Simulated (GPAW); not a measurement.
# Near-edge structure at the Zn K edge of zinc-blende (ZnS)₁₋ₓ(ZnSe)ₓ at x = 0.5, part 2 of 3

Aim: the Zn K edge in zinc-blende (ZnS)₁₋ₓ(ZnSe)ₓ at x = 0.5, one member of a composition series.

GPAW 26.7.0; X-ray absorption from dipole matrix elements to empty bands, plane-wave PAW PBE.

So far. Step 3 (The field without a hole): The mesh shows a gap of 1.53 eV. The excited electron is kept all the same, so that all members of the series, with or without a gap, are treated alike.

### 5. Spectrum with XCH, Zn atom 1

The holes are 7.8 Å apart. In GPAW the data set carries the hole's charge, so charge=0 means a charged cell and charge=-1 a neutral one. The excited electron is kept in the cell, where it fills the lowest empty states and screens the hole. After the field has converged, empty bands are computed with the density fixed and the dipole matrix elements are summed.

The absorber has 2 S at 2.35 Å and 2 Se at 2.44 Å (distorted tetrahedral).

The input, xas.py:

```python
import numpy as np
from ase import Atoms
from ase.parallel import parprint, paropen
from gpaw import GPAW, PW, FermiDirac, Mixer, MixerDif, setup_paths
from gpaw.test import gen
setup_paths.insert(0, '.')
gen('Zn', name='fch1s', xcname='PBE', corehole=(1, 0, 1), write_xml=True)
from gpaw.mpi import world
world.barrier()

atoms = Atoms('ZnSeZnSZnSZnSZnSeZnSeZnSZnSe',
    cell=[[0, 5.539, 5.539],
     [5.539, 0, 5.539],
     [5.539, 5.539, 0]],
    scaled_positions=[[0.0074164, 0.9920897, 0.9946969],
     [0.1231303, 0.1267068, 0.126009],
     [0.0081397, 0.9947247, 0.5078553],
     [0.1260155, 0.1258168, 0.6263008],
     [0.9981927, 0.5108566, 0.9947316],
     [0.1247724, 0.6241799, 0.1258359],
     [0.0102957, 0.4968964, 0.4968096],
     [0.1245791, 0.6262976, 0.6244036],
     [0.5021997, 0.9886975, 0.0041076],
     [0.6256809, 0.1249227, 0.1242886],
     [0.491704, 0.0019975, 0.5037051],
     [0.6262854, 0.1259954, 0.6246649],
     [0.4926173, 0.5068232, 0.0078785],
     [0.6266115, 0.6235118, 0.1251144],
     [0.4922524, 0.5079732, 0.4932536],
     [0.6264279, 0.6227754, 0.6260024]],
    pbc=True)
atoms.calc = calc = GPAW(legacy_gpaw=True, mode=PW(400, force_complex_dtype=True), xc='PBE', setups={0: 'fch1s'},
    kpts={'size': (3, 3, 3), 'gamma': True}, occupations=FermiDirac(0.04),
    charge=-1, mixer=Mixer(0.1, 5, 50), maxiter=150,
    convergence={'density': 0.0001, 'eigenstates': 1e-6}, txt='scf.txt')
energy = atoms.get_potential_energy() + calc.get_reference_energy()
ef = calc.get_fermi_level()
out = dict(energy=energy, fermi=ef, forces=atoms.get_forces().tolist())
parprint(f'all-electron energy {energy:.4f} eV, Fermi level {ef:.4f} eV')
ev = np.array([[calc.get_eigenvalues(k, s) for k in range(len(calc.get_ibz_k_points()))] for s in range(calc.get_number_of_spins())])
out['homo'], out['lumo'], out['counts'] = ev[ev < ef].max(), ev[ev > ef].min(), sorted(set((ev < ef).sum((0, 2)).tolist()))
out['filled'] = (ev[:, 0] < ef).sum(1).tolist()

from ase.units import Ha
from gpaw.xas import dipole_matrix_elements
nb = int(calc.get_number_of_electrons() / 2) + 174
top, nb = nb, nb + 8 + nb // 12
nscf = calc.fixed_density(kpts={'size': (4, 4, 4), 'gamma': True}, nbands=nb,
    convergence={'bands': top, 'eigenstates': 5e-3}, maxiter=60, txt='nscf.txt')
cell = atoms.cell.array
ops = [cell.T @ U.T @ np.linalg.inv(cell.T) for U in nscf.wfs.kd.symmetry.op_scc]
filled = [72]  # bands filled in the ground state, by spin
E = np.arange(-6, 30, 0.1)
fwhm = np.interp(E, [4, 25], [1.67, 3.5])
Y, X, zero, highest = 0, 0, 1e9, 1e9
for spin in range(nscf.get_number_of_spins()):
    wfs = nscf.wfs
    mine = wfs.bd.get_slice()  # this rank's bands
    A = dipole_matrix_elements(wfs.setups[0])
    eps = np.zeros((wfs.kd.nibzkpts, nb))
    d = np.zeros((3, A.shape[1], wfs.kd.nibzkpts, nb), complex)
    for kpt in wfs.kpt_u:
        if kpt.s == spin and 0 in kpt.P_ani:
            eps[kpt.k, mine] = kpt.eps_n * Ha
            d[:, :, kpt.k, mine] = (kpt.weight * wfs.nspins / 2) ** 0.5 * np.inner(A, kpt.P_ani[0])
    world.sum(eps)
    world.sum(d)
    T = np.einsum('amkn,bmkn->abkn', d, d.conj()).real
    T = sum(np.einsum('ai,ijkn,bj->abkn', R, T, R) for R in ops) / len(ops)
    empty = np.ones_like(eps, bool) & (np.arange(nb) >= filled[spin])
    zero, highest = min(zero, eps[empty].min()), min(highest, eps[:, top - 1].min())
    lines = [(eps, T, empty)] if spin == 0 else lines + [(eps, T, empty)]
for eps, T, empty in lines:
    f = np.einsum('aakn->akn', T).reshape(3, -1)
    x = eps.ravel() - zero
    w = np.interp(x, E, fwhm) / 2.35482
    g = np.exp(-0.5 * ((E[:, None] - x) / w) ** 2) / (w * (2 * np.pi) ** 0.5)
    Y = Y + (f * empty.ravel()) @ g.T
    X = X + (f * ~empty.ravel()) @ g.T
out.update(E=E.round(2).tolist(), xas=Y.tolist(), xes=X.tolist(), zero=zero, valid=highest - zero, nk=len(eps), nb=nb)
for i in range(0, len(E), 10):
    parprint(f'{E[i]:7.2f}', *(f'{v:10.3e}' for v in Y[:, i]))
import json
with paropen('out.json', 'w') as f:
    json.dump(out, f)
```

On the command line:

```sh
OMP_NUM_THREADS=1 mpirun -n 4 gpaw python xas.py
```

Numbers of over 12 decimals in the logs are rounded to 6 here.

Output:

```text
Input parameters:
  charge: -1
  convergence: {density: 0.0001,
                eigenstates: 1e-06}
  kpts: {gamma: True,
         size: (3, 3, 3)}
  maxiter: 150
  mixer: {backend: pulay,
          beta: 0.1,
          method: separate,
          nmaxold: 5,
          weight: 50}
  mode: {ecut: 400.0,
         force_complex_dtype: True,
         name: pw}
  occupations: {fixmagmom: False,
                name: fermi-dirac,
                width: 0.04}
  setups: {0: fch1s}
  xc: PBE

Initialize ...

[... PAW data sets ...]

Reference energy: -689036.448697  # eV

Spin-paired calculation

[... convergence settings ...]
Symmetries present (total): 1
  [... symmetry matrices ...]

27 k-points: 3 x 3 x 3 Monkhorst-Pack grid
14 k-points in the irreducible part of the Brillouin zone
       k-points in crystal coordinates                weights
   0:     0.00000000    0.00000000    0.00000000          1/27
   1:     0.00000000    0.00000000    0.33333333          2/27
   2:     0.00000000    0.33333333   -0.33333333          2/27
   3:     0.00000000    0.33333333    0.00000000          2/27
   4:     0.00000000    0.33333333    0.33333333          2/27
   5:     0.33333333   -0.33333333   -0.33333333          2/27
   6:     0.33333333   -0.33333333    0.00000000          2/27
   7:     0.33333333   -0.33333333    0.33333333          2/27
   8:     0.33333333    0.00000000   -0.33333333          2/27
   9:     0.33333333    0.00000000    0.00000000          2/27
          ...
  13:     0.33333333    0.33333333    0.33333333          2/27

Wave functions: Plane wave expansion
  Cutoff energy: 400.000 eV
  Number of coefficients (min, max): 6175, 6183
  Pulay-stress correction: 0.000000 eV/Ang^3 (de/decut=0.000000)
  Using FFTW library
  Wavefunction extrapolation:
    Improved wavefunction reuse through dual PAW basis

Occupation numbers: Fermi-Dirac:
  width: 0.0400  # eV

Eigensolver
   Davidson(niter=2)

Densities:
  Coarse grid: 40*40*40 grid
  Fine grid: 80*80*80 grid
  Total Charge: 0.000000

Density mixing:
  Method: separate
  Backend: pulay
  Linear mixing parameter: 0.1
  old densities: 5
  Width of damping distribution: 1.1
  Damping of long wavelength oscillations: 50

[... Hamiltonian set-up ...]
Number of atoms: 16
Number of atomic orbitals: 104
Number of bands in calculation: 91
Number of valence electrons: 145
Bands to converge: occupied

... initialized

Initializing position-dependent things.

Density initialized from atomic densities
Creating initial wave functions:
  91 bands from LCAO basis set

                              Zn

                  Zn    Se
               S
                   Zn            Zn
                 Se
           Zn            Zn
         Se  Zn       S
              S
                  Zn
               S
       Se

Atomic positions and initial magnetic moments

Positions:
   0 Zn    11.004811    5.550706    5.536264    ( 0.0000,  0.0000,  0.0000)
   1 Se     1.399793    1.379983    1.383848    ( 0.0000,  0.0000,  0.0000)
   2 Zn     8.322791    2.858096    5.554866    ( 0.0000,  0.0000,  0.0000)
   3 S      4.165979    4.167080    1.394899    ( 0.0000,  0.0000,  0.0000)
   4 Zn     8.339453   11.038808    8.358624    ( 0.0000,  0.0000,  0.0000)
   5 S      4.154338    1.388119    4.148447    ( 0.0000,  0.0000,  0.0000)
   6 Zn     5.504138    2.808856    2.809337    ( 0.0000,  0.0000,  0.0000)
[...]
13 S      4.146641    4.163810    6.924433    ( 0.0000,  0.0000,  0.0000)
  14 Zn     5.545795    5.458718    5.540250    ( 0.0000,  0.0000,  0.0000)
  15 Se     6.916980    6.937211    6.919337    ( 0.0000,  0.0000,  0.0000)

Unit cell:
           periodic     x           y           z      points  spacing
  1. axis:    yes    0.000000    5.539000    5.539000    40     0.1599
  2. axis:    yes    5.539000    0.000000    5.539000    40     0.1599
  3. axis:    yes    5.539000    5.539000    0.000000    40     0.1599

  Lengths:   7.833329   7.833329   7.833329
  Angles:   60.000000  60.000000  60.000000

Effective grid spacing dv^(1/3) = 0.1745

iter:   1   -61.074421
iter:   2   -59.711142   -0.35  -1.20
iter:   3   -57.658163   -0.95  -1.27
iter:   4   -57.660683   -1.76  -1.54
iter:   5   -57.630379c  -2.22  -1.57
iter:   6   -57.615926c  -2.81  -2.04
iter:   7   -57.606375c  -3.12  -2.20
iter:   8   -57.601467c  -4.13  -2.85
iter:   9   -57.600930c  -3.67  -2.90
iter:  10   -57.599846c  -4.43  -3.17
iter:  11   -57.599756c  -5.22  -3.41
iter:  12   -57.599867c  -5.33  -3.43
iter:  13   -57.599791c  -5.27  -3.49
iter:  14   -57.599777c  -6.00  -3.57
iter:  15   -57.599768c  -6.09c -3.88
iter:  16   -57.599756c  -6.64c -4.17c

Converged after 16 iterations.

Dipole moment: (-23.864075, -29.240349, -26.561988) |e|*Ang

Energy contributions relative to reference atoms: (reference = -689036.448697)

Kinetic:       +122.479008
Potential:     -106.053883
External:        +0.000000
XC:             -73.860682
Entropy (-ST):   -0.019111
Local:           -0.154643
SIC:             +0.000000
--------------------------
Free energy:    -57.609311
Extrapolated:   -57.599756

Showing only first 2 kpts
 Kpt  Band  Eigenvalues  Occupancy
  0    70      3.89721    2.00000
  0    71      3.91767    2.00000
  0    72      5.11746    2.00000
  0    73      6.14867    1.99999

  1    70      3.57226    2.00000
  1    71      3.68258    2.00000
  1    72      6.15069    1.99999
[...]
Fermi level: 6.63562

No gap
No difference between direct/indirect transitions

Forces in eV/Ang:
  0 Zn   -0.11002   -0.01443   -0.01891
  1 Se    0.23850    0.20828    0.22609
  2 Zn   -0.02698    0.05368   -0.15876
  3 S    -0.18226   -0.25094    0.22477
  4 Zn    0.04338   -0.15666    0.03190
  5 S    -0.19690    0.23130   -0.23751
  6 Zn    0.08018    0.03507    0.05572
[...]
13 S    -0.01002    0.00609    0.00088
 14 Zn    0.01423   -0.03296   -0.00325
 15 Se   -0.00830    0.00101    0.00723
Scalar-relativistic atomic PBE calculation for Zn (Zinc, Z=30)
Core hole in 1s state (1s occupation: 1.0)
600 radial gridpoints.
|------------------------------------------------|
|------------------------------------------------|
[... the atom generator's iteration count ...]

Energy contributions:
-------------------------
Kinetic:    +1457.970091
XC:           -62.631801
Potential:  -2834.535616
-------------------------
Total:      -1439.197326

state      eigenvalue         ekin         rmax
-----------------------------------------------
1s^1.0 :  -363.089361   458.784609        0.033
2s^2.0 :   -45.681210    90.109297        0.185
2p^6.0 :   -40.586365    89.039872        0.147
3s^2.0 :    -5.602745    20.202422        0.571
3p^6.0 :    -3.926114    18.237897        0.568
3d^10.0:    -1.022506    13.067112        0.532
4s^2.0 :    -0.591866     2.112153        1.874
4p^0.0 :    -0.335189     1.283448        2.317
-----------------------------------------------
(units: Bohr and Hartree)

Generating PAW setup
Kinetic energy of the core from tauc = 1335.832873827155
Cutoffs:
rc(s)=2.430
rc(p)=2.400
rc(d)=2.230
rc(vbar)=2.260
rc(comp)=2.200
rc(nct)=2.430

Kinetic energy of the core states: 1323.074664
Charge: 1.0
Core electrons: 17.0
Valence electrons: 12.0
Pseudo-core charge: 0.062099
Shape function alpha=2.066
Pseudo-electron charge 3.417638
state    eigenvalue         norm
--------------------------------
4s(2) :    -0.591866     1.201133
*s    :     0.408134
4p(0) :    -0.335189     1.021145
*p    :     0.664811
3d(10):    -1.022506     0.095327
*d    :    -0.022506
--------------------------------

Diagonalizing with gridspacing h=0.050

state   all-electron     PAW
-------------------------------
4s:      -0.591866    -0.592148
4p:      -0.335189    -0.335391
3d:      -1.022506    -1.022962
*f:                   -0.019081
-------------------------------
all-electron energy -689094.0485 eV, Fermi level 6.6356 eV
[...]
27.00  1.587e-07  1.593e-07  1.590e-07
  28.00  1.615e-07  1.600e-07  1.602e-07
  29.00  1.577e-07  1.550e-07  1.552e-07
```

It took 7 min on 4 MPI ranks of Arm Neoverse V2, shared host; peak memory 0.81 GiB; 28 min of CPU time.

The Zn K spectrum, Zn atom 1, excited-electron core hole (neutral cell) (energy from the bottom of the conduction band, which holds the excited electron; intensity scaled to a mean of 1 over the first 20 eV):

| E (eV) | intensity |
| --- | --- |
| -2.0 | 0.00 |
| -1.4 | 0.00 |
| -0.8 | 0.00 |
| -0.2 | 0.01 |
| 0.4 | 0.06 |
| 1.0 | 0.19 |
| 1.6 | 0.44 |
| 2.2 | 0.77 |
| 2.8 | 1.05 |
| 3.4 | 1.26 |
| 4.0 | 1.61 |
| 4.6 | 1.97 |
| 5.2 | 1.98 |
| 5.8 | 1.59 |
| 6.4 | 1.13 |
| 7.0 | 0.89 |
| 7.6 | 0.87 |
| 8.2 | 0.96 |
| 8.8 | 1.01 |
| 9.4 | 0.96 |
| 10.0 | 0.90 |
| 10.6 | 0.90 |
| 11.2 | 0.98 |
| 11.8 | 1.05 |
| 12.4 | 1.09 |
| 13.0 | 1.08 |
| 13.6 | 1.05 |
| 14.2 | 1.02 |
| 14.8 | 1.00 |
| 15.4 | 0.97 |
| 16.0 | 0.93 |
| 16.6 | 0.90 |
| 17.2 | 0.89 |
| 17.8 | 0.90 |
| 18.4 | 0.89 |
| 19.0 | 0.86 |
| 19.6 | 0.82 |
| 20.2 | 0.78 |
| 20.8 | 0.77 |
| 21.4 | 0.78 |
| 22.0 | 0.81 |
| 22.6 | 0.84 |
| 23.2 | 0.86 |
| 23.8 | 0.85 |
| 24.4 | 0.85 |
| 25.0 | 0.86 |
| 25.6 | 0.89 |
| 26.2 | 0.92 |
| 26.8 | 0.95 |
| 27.4 | 0.97 |
| 28.0 | 0.97 |

Main maxima below 27 eV (height): 5.0 eV (2.03), 8.8 eV (1.01) and 12.4 eV (1.09). A K edge sees empty p states on the absorber.

The total-energy difference is 9692.66 eV. One term is added: -30.96 eV, since the hole is spin-paired here and a spin-polarised one costs that much less in the free atom (computed apart). The photon energy is then 9661.70 eV. The tabulated edge of the element is 9659 eV. The functional leaves an error of a few eV in such absolute values.

### 6. Reference energy of the cell

The absorbing element, whose data set is made anew, changes for the next run, so it gets a reference energy of its own.

The input, scf.py:

```python
import numpy as np
from ase import Atoms
from ase.parallel import parprint, paropen
from gpaw import GPAW, PW, FermiDirac, Mixer, MixerDif, setup_paths
from gpaw.test import gen
setup_paths.insert(0, '.')
gen('S', name='nch1s', xcname='PBE', corehole=(1, 0, 0), write_xml=True)
from gpaw.mpi import world
world.barrier()

atoms = Atoms('ZnSeZnSZnSZnSZnSeZnSeZnSZnSe',
    cell=[[0, 5.539, 5.539],
     [5.539, 0, 5.539],
     [5.539, 5.539, 0]],
    scaled_positions=[[0.0074164, 0.9920897, 0.9946969],
     [0.1231303, 0.1267068, 0.126009],
     [0.0081397, 0.9947247, 0.5078553],
     [0.1260155, 0.1258168, 0.6263008],
     [0.9981927, 0.5108566, 0.9947316],
     [0.1247724, 0.6241799, 0.1258359],
     [0.0102957, 0.4968964, 0.4968096],
     [0.1245791, 0.6262976, 0.6244036],
     [0.5021997, 0.9886975, 0.0041076],
     [0.6256809, 0.1249227, 0.1242886],
     [0.491704, 0.0019975, 0.5037051],
     [0.6262854, 0.1259954, 0.6246649],
     [0.4926173, 0.5068232, 0.0078785],
     [0.6266115, 0.6235118, 0.1251144],
     [0.4922524, 0.5079732, 0.4932536],
     [0.6264279, 0.6227754, 0.6260024]],
    pbc=True)
atoms.calc = calc = GPAW(legacy_gpaw=True, mode=PW(400, force_complex_dtype=True), xc='PBE', setups={5: 'nch1s'},
    kpts={'size': (3, 3, 3), 'gamma': True}, occupations=FermiDirac(0.02),
    charge=0, mixer=Mixer(0.1, 5, 50), maxiter=150,
    convergence={'density': 0.0001, 'eigenstates': 1e-6}, txt='scf.txt')
energy = atoms.get_potential_energy() + calc.get_reference_energy()
ef = calc.get_fermi_level()
out = dict(energy=energy, fermi=ef, forces=atoms.get_forces().tolist())
parprint(f'all-electron energy {energy:.4f} eV, Fermi level {ef:.4f} eV')
ev = np.array([[calc.get_eigenvalues(k, s) for k in range(len(calc.get_ibz_k_points()))] for s in range(calc.get_number_of_spins())])
out['homo'], out['lumo'], out['counts'] = ev[ev < ef].max(), ev[ev > ef].min(), sorted(set((ev < ef).sum((0, 2)).tolist()))
out['filled'] = (ev[:, 0] < ef).sum(1).tolist()
import json
with paropen('out.json', 'w') as f:
    json.dump(out, f)
```

On the command line:

```sh
OMP_NUM_THREADS=1 mpirun -n 4 gpaw python scf.py
```

Output:

```text
Input parameters:
  convergence: {density: 0.0001,
                eigenstates: 1e-06}
  kpts: {gamma: True,
         size: (3, 3, 3)}
  maxiter: 150
  mixer: {backend: pulay,
          beta: 0.1,
          method: separate,
          nmaxold: 5,
          weight: 50}
  mode: {ecut: 400.0,
         force_complex_dtype: True,
         name: pw}
  occupations: {fixmagmom: False,
                name: fermi-dirac,
[...]
3s(2) :    -0.634076     1.192540
*s    :     0.365924
3p(4) :    -0.257545     0.999977
*p    :     0.742455
*d    :     0.000000
--------------------------------

Diagonalizing with gridspacing h=0.050

state   all-electron     PAW
-------------------------------
3s:      -0.634076    -0.634693
3p:      -0.257545    -0.257957
*d:                    0.042231
*f:                    0.074234
-------------------------------
all-electron energy -698786.7032 eV, Fermi level 4.3978 eV
[key lines of the parts left out:]
Converged after 20 iterations.
Dipole moment: (-23.991151, -29.155462, -26.511675) |e|*Ang
Free energy:    -51.481553
Fermi level: 4.39779
```

It took 1.7 min on 4 MPI ranks; peak memory 0.37 GiB.

Reference energy: -698786.703 eV with the cores included.

(Part 2 of 3 ends here.)

[Banner, clock and machine lines of the logs are left out without a mark of their own.]

[Logs are printed without paths, hosts, clocks, repeated set-up lines and the standing remarks that a program may print on its own settings, such as how far it seeks lower states.]

[Hosts, paths, dates, database ids (printed as entryN), source tags and the programs' standing remarks are cut or masked in the printed files.]

[Lists of maxima count a maximum above −3 eV only where it reaches 4 % of the highest in the window and stands out from its surroundings by 2 % of it (1.5 % where it reaches 55 %); shoulders and weaker maxima are passed over, and of the rest the first, up to two pre-edge ones and the few strongest are named.]
